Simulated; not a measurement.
# Photoemission of amorphous P2O5, part 2 of 7

How wide do site differences make the core lines of amorphous P2O5?

DFT, PBEsol, plane-wave PAW, default files, scalar-relativistic.

So far: The starting structure; Relaxation.

## (3) Dynamics at 2200 K

A short run with the thermostat set to 2200 K, starting from rest and too brief to equilibrate, lets the random network rearrange; the cutoff and mesh are cut down, since only a plausible structure is wanted. It starts from the last accepted geometry of the run before, which hadn't met its force target.

Input file input.yaml:

```yaml
crystal:
  lattice:
    - [8.503513305, 0.0, 0.0]
    - [0.0, 8.503513305, 0.0]
    - [0.0, 0.0, 8.503513305]
  atoms:
    - { symbol: P, position: [0.46699533, 0.32153733, 0.31492513] }
    - { symbol: P, position: [0.42016116, 1.03316955, 0.7452228] }
    - { symbol: P, position: [0.60721949, 0.27614139, 0.63576451] }
    - { symbol: P, position: [0.09882809, 0.09736587, 0.83315892] }
    - { symbol: P, position: [0.76620919, 0.17825303, 0.17455221] }
    - { symbol: P, position: [0.12501644, 0.1059161, 0.48991362] }
    - { symbol: P, position: [0.6279254, 0.6100308, 0.20746731] }
    - { symbol: P, position: [0.89502759, 0.47175466, 0.50579541] }
    - { symbol: P, position: [0.97646416, 0.34446351, 0.83081872] }
    - { symbol: P, position: [0.43520247, 0.29538532, 0.83964801] }
    - { symbol: P, position: [0.72728163, 0.86926365, 1.03225346] }
    - { symbol: P, position: [0.67184901, 0.64177862, 0.55904975] }
    - { symbol: O, position: [0.27887309, 0.35576413, 0.78971206] }
    - { symbol: O, position: [0.84813756, 0.72177096, 0.61084093] }
    - { symbol: O, position: [0.95140076, 0.65843314, 0.48650856] }
    - { symbol: O, position: [0.56257194, 0.08364072, 0.61972267] }
    - { symbol: O, position: [0.43740921, 0.87554458, 0.81186678] }
    - { symbol: O, position: [0.86310196, 0.82430647, 0.1342384] }
    - { symbol: O, position: [0.48479515, 0.34982341, 0.50242092] }
    - { symbol: O, position: [0.22164921, 0.91130462, 0.18752672] }
    - { symbol: O, position: [0.14467067, 0.59313884, 0.90632409] }
    - { symbol: O, position: [0.25516771, 0.95596628, 0.53170176] }
    - { symbol: O, position: [0.19990314, 0.1913629, 0.12272081] }
    - { symbol: O, position: [0.101189, 0.60829716, 0.19315593] }
    - { symbol: O, position: [1.01002606, 0.51548552, 0.92992316] }
    - { symbol: O, position: [0.4780938, 0.51308569, 0.26221821] }
    - { symbol: O, position: [0.96700548, 0.98471275, 0.8054659] }
    - { symbol: O, position: [1.0015271, 0.41151062, 0.65046891] }
    - { symbol: O, position: [0.56745075, 0.75850519, 0.12341934] }
    - { symbol: O, position: [-0.02204759, 0.3919567, 0.35221418] }
    - { symbol: O, position: [0.81120388, 0.30803644, 0.8759356] }
    - { symbol: O, position: [0.75718056, 0.51620052, 1.13939388] }
    - { symbol: O, position: [0.59938861, 0.58467057, 0.70586671] }
    - { symbol: O, position: [0.97277651, 0.05065071, 0.42457757] }
    - { symbol: O, position: [0.13380281, 0.43779387, 0.32457937] }
    - { symbol: O, position: [0.2950417, 0.02426962, 0.23343763] }
    - { symbol: O, position: [0.20355339, 0.63756577, 0.101761] }
    - { symbol: O, position: [0.65977494, 0.27767241, 0.29189535] }
    - { symbol: O, position: [0.09781992, 0.10433335, 0.04504703] }
    - { symbol: O, position: [0.23653706, 0.80354952, 0.50384692] }
    - { symbol: O, position: [0.65411846, 0.03961751, 0.1355328] }
    - { symbol: O, position: [0.50445937, 0.30632891, -0.00147551] }
kpoints:
  mp_grid: { grid: [1, 1, 1] }
scf:
  occupations: { method: fermi_dirac, width: 0.1 }
  n_extra_bands: 27
hamiltonian:
  xc: pbesol
  pseudopotentials: { kind: paw }
output:
  forces: true
basis:
  ecutwfc: 320
md:
  timestep: 1.5
  n_steps: 150
  ensemble: nvt_langevin
  temperature: 2200
  seed: 2
```

Run with:

```console
$ dft run input.yaml --threads 8 --pin off --max-ram 40960MiB --backend cuda --events-out ev --progress --plain --runs-dir out
```

Numbers of over 12 decimals in the logs are rounded to 6 here.

The log of the run:

```text
Warning: md: disabling space-group detection — thermal motion breaks the input geometry's symmetry, so no spatial operation reduces the k-mesh or symmetrises the density; time reversal is kept, so that k and −k are solved as one point where they differ and the mesh holds both, and exact exchange and, on two spinor components, a DFT+U term hold to it where the run has them: on two components no moment then forms, and  [...]
[...]
Crystal: 42 atoms, lattice volume = 614.887 Å³
Basis set: ecut = 320 eV, 8025 PW (Γ), exchange–correlation on 100×100×100 points (8 copies of the dense FFT grid, shifted against one another)
Bands: 147, of which v1, the nominal top of the filled ones, is band 120 counted from 1 (119 counted from 0)
Symmetry: 1 space group operations
k-points: 1
[...]
SCF iter   1: F=—  HF=-25656.653820 eV  |F-HF|=—  |Δ(HF+E_count)|=         —  Δρ=2.48e-2  dr2=3.07e0  ethr=1.77e-3  ⟨swp⟩=7.0  Hψ=747  notcnv=0  defer=10
[...]
SCF iter   2: F=—  HF=-25658.192447 eV  |F-HF|=—  |Δ(HF+E_count)|=    1.54e0  Δρ=4.88e-2  dr2=1.96e1  ethr=1.28e-3  ⟨swp⟩=4.0  Hψ=316  notcnv=0  defer=13  recentre
[...]
SCF iter  24: F=-25656.084481 eV  HF=-25656.084481 eV  |F-HF|=9.78e-9  |Δ(HF+E_count)|=   1.09e-9  Δρ=1.55e-6  dr2=1.51e-8  ethr=1.75e-11  ⟨swp⟩=4.0  Hψ=444  notcnv=0
SCF 1 converged in 24 iterations: F = -25656.084481 eV  dr2 = 1.51e-8
[...]
md step     0: t =     0.00 fs  T =     0.0 K  F+E_penalty+E_count = -25656.08448134 eV  E_kin = 0.000000 eV  (24 SCF iters)
[...]
SCF 2 converged in 12 iterations: F = -25656.083011 eV  dr2 = 3.32e-8
md step     1: t =     1.50 fs  T =    75.9 K  F+E_penalty+E_count = -25656.08301050 eV  E_kin = 0.412132 eV  (12 SCF iters)
[...]
SCF 3 converged in 14 iterations: F = -25656.066415 eV  dr2 = 2.66e-8
[...]
md step     2: t =     3.00 fs  T =   156.6 K  F+E_penalty+E_count = -25656.06641501 eV  E_kin = 0.849936 eV  (14 SCF iters)
[... from here on, the SCF cycles and remarks between the steps are left out ...]
md step     3: t =     4.50 fs  T =   228.1 K  F+E_penalty+E_count = -25656.01709258 eV  E_kin = 1.238077 eV  (17 SCF iters)
md step     4: t =     6.00 fs  T =   253.5 K  F+E_penalty+E_count = -25655.93231535 eV  E_kin = 1.376330 eV  (17 SCF iters)
md step     5: t =     7.50 fs  T =   282.1 K  F+E_penalty+E_count = -25655.82651078 eV  E_kin = 1.531379 eV  (14 SCF iters)
md step     6: t =     9.00 fs  T =   308.5 K  F+E_penalty+E_count = -25655.70326788 eV  E_kin = 1.674879 eV  (16 SCF iters)
md step     7: t =    10.50 fs  T =   327.3 K  F+E_penalty+E_count = -25655.55142606 eV  E_kin = 1.777026 eV  (14 SCF iters)
md step     8: t =    12.00 fs  T =   380.4 K  F+E_penalty+E_count = -25655.39313370 eV  E_kin = 2.065069 eV  (15 SCF iters)
md step     9: t =    13.50 fs  T =   461.3 K  F+E_penalty+E_count = -25655.25813803 eV  E_kin = 2.504265 eV  (16 SCF iters)
md step    10: t =    15.00 fs  T =   537.1 K  F+E_penalty+E_count = -25655.15176122 eV  E_kin = 2.916090 eV  (19 SCF iters)
md step    11: t =    16.50 fs  T =   551.4 K  F+E_penalty+E_count = -25655.04741066 eV  E_kin = 2.993319 eV  (15 SCF iters)
md step    12: t =    18.00 fs  T =   590.9 K  F+E_penalty+E_count = -25654.91940038 eV  E_kin = 3.207859 eV  (15 SCF iters)
md step    13: t =    19.50 fs  T =   646.5 K  F+E_penalty+E_count = -25654.74930183 eV  E_kin = 3.509932 eV  (16 SCF iters)
md step    14: t =    21.00 fs  T =   617.9 K  F+E_penalty+E_count = -25654.59289281 eV  E_kin = 3.354560 eV  (17 SCF iters)
md step    15: t =    22.50 fs  T =   652.3 K  F+E_penalty+E_count = -25654.46878406 eV  E_kin = 3.541215 eV  (15 SCF iters)
md step    16: t =    24.00 fs  T =   795.7 K  F+E_penalty+E_count = -25654.34460576 eV  E_kin = 4.319772 eV  (16 SCF iters)
md step    17: t =    25.50 fs  T =   799.5 K  F+E_penalty+E_count = -25654.21675023 eV  E_kin = 4.340283 eV  (14 SCF iters)
md step    18: t =    27.00 fs  T =   770.5 K  F+E_penalty+E_count = -25654.11454947 eV  E_kin = 4.183076 eV  (16 SCF iters)
md step    19: t =    28.50 fs  T =   781.3 K  F+E_penalty+E_count = -25654.04617961 eV  E_kin = 4.241785 eV  (14 SCF iters)
md step    20: t =    30.00 fs  T =   832.4 K  F+E_penalty+E_count = -25653.98415445 eV  E_kin = 4.519059 eV  (21 SCF iters)
md step    21: t =    31.50 fs  T =   833.5 K  F+E_penalty+E_count = -25653.86032844 eV  E_kin = 4.525072 eV  (16 SCF iters)
md step    22: t =    33.00 fs  T =   884.7 K  F+E_penalty+E_count = -25653.67183027 eV  E_kin = 4.803037 eV  (18 SCF iters)
md step    23: t =    34.50 fs  T =   875.6 K  F+E_penalty+E_count = -25653.42555944 eV  E_kin = 4.753315 eV  (14 SCF iters)
md step    24: t =    36.00 fs  T =   902.2 K  F+E_penalty+E_count = -25653.21667213 eV  E_kin = 4.898239 eV  (16 SCF iters)
md step    25: t =    37.50 fs  T =   898.4 K  F+E_penalty+E_count = -25653.12035492 eV  E_kin = 4.877117 eV  (17 SCF iters)
md step    26: t =    39.00 fs  T =   988.3 K  F+E_penalty+E_count = -25653.07114908 eV  E_kin = 5.365572 eV  (12 SCF iters)
md step    27: t =    40.50 fs  T =   952.7 K  F+E_penalty+E_count = -25652.93700895 eV  E_kin = 5.172145 eV  (16 SCF iters)
md step    28: t =    42.00 fs  T =   933.8 K  F+E_penalty+E_count = -25652.68543846 eV  E_kin = 5.069519 eV  (16 SCF iters)
md step    29: t =    43.50 fs  T =   896.3 K  F+E_penalty+E_count = -25652.40089016 eV  E_kin = 4.866181 eV  (15 SCF iters)
md step    30: t =    45.00 fs  T =   946.8 K  F+E_penalty+E_count = -25652.16791380 eV  E_kin = 5.140178 eV  (19 SCF iters)
md step    31: t =    46.50 fs  T =   946.7 K  F+E_penalty+E_count = -25652.09883806 eV  E_kin = 5.139336 eV  (14 SCF iters)
md step    32: t =    48.00 fs  T =  1082.3 K  F+E_penalty+E_count = -25652.25354044 eV  E_kin = 5.875837 eV  (13 SCF iters)
md step    33: t =    49.50 fs  T =  1223.1 K  F+E_penalty+E_count = -25652.47464089 eV  E_kin = 6.640137 eV  (13 SCF iters)
[...]
SCF iter   1: F=—  HF=-25652.558771 eV  |F-HF|=—  |Δ(HF+E_count)|=         —  Δρ=1.42e-3  dr2=8.95e-3  ethr=1.22e-5  ⟨swp⟩=7.0  Hψ=466  notcnv=0  defer=12
[...]
SCF iter  14: F=-25652.557596 eV  HF=-25652.557596 eV  |F-HF|=1.62e-8  |Δ(HF+E_count)|=   6.09e-9  Δρ=2.30e-6  dr2=2.66e-8  ethr=1.75e-11  ⟨swp⟩=4.0  Hψ=475  notcnv=0
SCF 35 converged in 14 iterations: F = -25652.557596 eV  dr2 = 2.66e-8
md step    34: t =    51.00 fs  T =  1302.1 K  F+E_penalty+E_count = -25652.55759586 eV  E_kin = 7.069086 eV  (14 SCF iters)
[...]
SCF iter   1: F=—  HF=-25652.467764 eV  |F-HF|=—  |Δ(HF+E_count)|=         —  Δρ=1.40e-3  dr2=9.09e-3  ethr=3.73e-5  ⟨swp⟩=7.0  Hψ=433  notcnv=0  defer=11
[...]
SCF
```

It took 41 s on 1 × NVIDIA GB200 with 8 threads of Arm Neoverse V2, shared host; peak memory 1.1 GiB.

The trajectory, sampled:

| time (fs) | T (K) | potential (meV/atom) |
| --- | --- | --- |
| 0.0 | 0 | 0.0 |
| 15.0 | 537 | 22.2 |
| 30.0 | 832 | 50.0 |
| 45.0 | 947 | 93.3 |
| 60.0 | 1062 | 129.7 |
| 75.0 | 1103 | 164.6 |
| 90.0 | 1500 | 143.7 |
| 105.0 | 1506 | 155.5 |
| 120.0 | 1584 | 160.1 |
| 135.0 | 1326 | 203.2 |
| 150.0 | 1307 | 198.4 |
| 165.0 | 1880 | 141.6 |
| 180.0 | 1728 | 191.3 |
| 195.0 | 2431 | 131.1 |
| 210.0 | 2304 | 114.5 |
| 225.0 | 2584 | 91.4 |

Mean square displacement at the end: P 0.41 Å², O 1.1 Å².

The pair distribution g(r) has structure finer than the step of the table below, so its rows give means over 0.25 Å, whole bins alone (the curve runs from 0.0372 to 5.92 Å). Peaks (Å: height): O–O 2.418: 1.59, 2.567: 1.75, 2.865: 1.96, 3.460: 1.43, 4.427: 1.41, 5.022: 1.22, 5.841: 1.09; O–P 1.525: 5.59, 4.130: 1.50; P–P 2.716: 1.39, 2.939: 2.25, 3.460: 1.62, 3.757: 1.54, 4.799: 1.34, 5.171: 1.37, 5.618: 1.48.

From the last frames. Pair distribution g(r) against r; means over each step:

| r (Å) | O–O | O–P | P–P |
| --- | --- | --- | --- |
| 0.75 | 0 | 0 | 0 |
| 1.00 | 0.0885 | 0 | 0 |
| 1.25 | 0.726 | 0.211 | 0 |
| 1.50 | 0.489 | 4.00 | 0 |
| 1.75 | 0.0867 | 1.81 | 0 |
| 2.00 | 0.153 | 0.760 | 0.126 |
| 2.25 | 0.567 | 0.564 | 0.444 |
| 2.50 | 1.42 | 0.362 | 0.122 |
| 2.75 | 1.77 | 0.652 | 0.878 |
| 3.00 | 1.20 | 0.720 | 1.61 |
| 3.25 | 0.813 | 1.14 | 1.40 |
| 3.50 | 1.07 | 0.947 | 1.37 |
| 3.75 | 0.763 | 0.928 | 1.30 |
| 4.00 | 0.767 | 1.17 | 0.989 |
| 4.25 | 0.955 | 1.21 | 0.937 |
| 4.50 | 1.29 | 1.13 | 0.579 |
| 4.75 | 1.03 | 0.958 | 0.997 |
| 5.00 | 1.05 | 0.908 | 0.993 |
| 5.25 | 0.986 | 0.798 | 0.987 |
| 5.50 | 0.913 | 1.07 | 0.937 |
| 5.75 | 0.930 | 1.03 | 1.05 |

Beyond half the shortest lattice vector, 4.3 Å, g(r) counts periodic images.

This step gave:

```yaml
free_energy: -25652.2456 eV
energy_at_zero_smearing: -25651.9870 eV
smearing_term_ts: 0.5172 eV
fermi_energy: 2.719 eV
gap_by_band_count: 0.2452 eV
symmetry_operations: 1
```

(Continued in part 3 of 7.)

[Logs are printed without paths, hosts, clocks, repeated set-up lines and the standing remarks that a program may print on its own settings, such as how far it seeks lower states.]

[Hosts, paths, dates, database ids (printed as entryN), source tags and the programs' standing remarks are cut or masked in the printed files.]

[Maps of the electrostatic potential energy from the program leave out the sawtooth potential of an applied field or a dipole correction, so their vacuum need not be flat; work functions include it.]
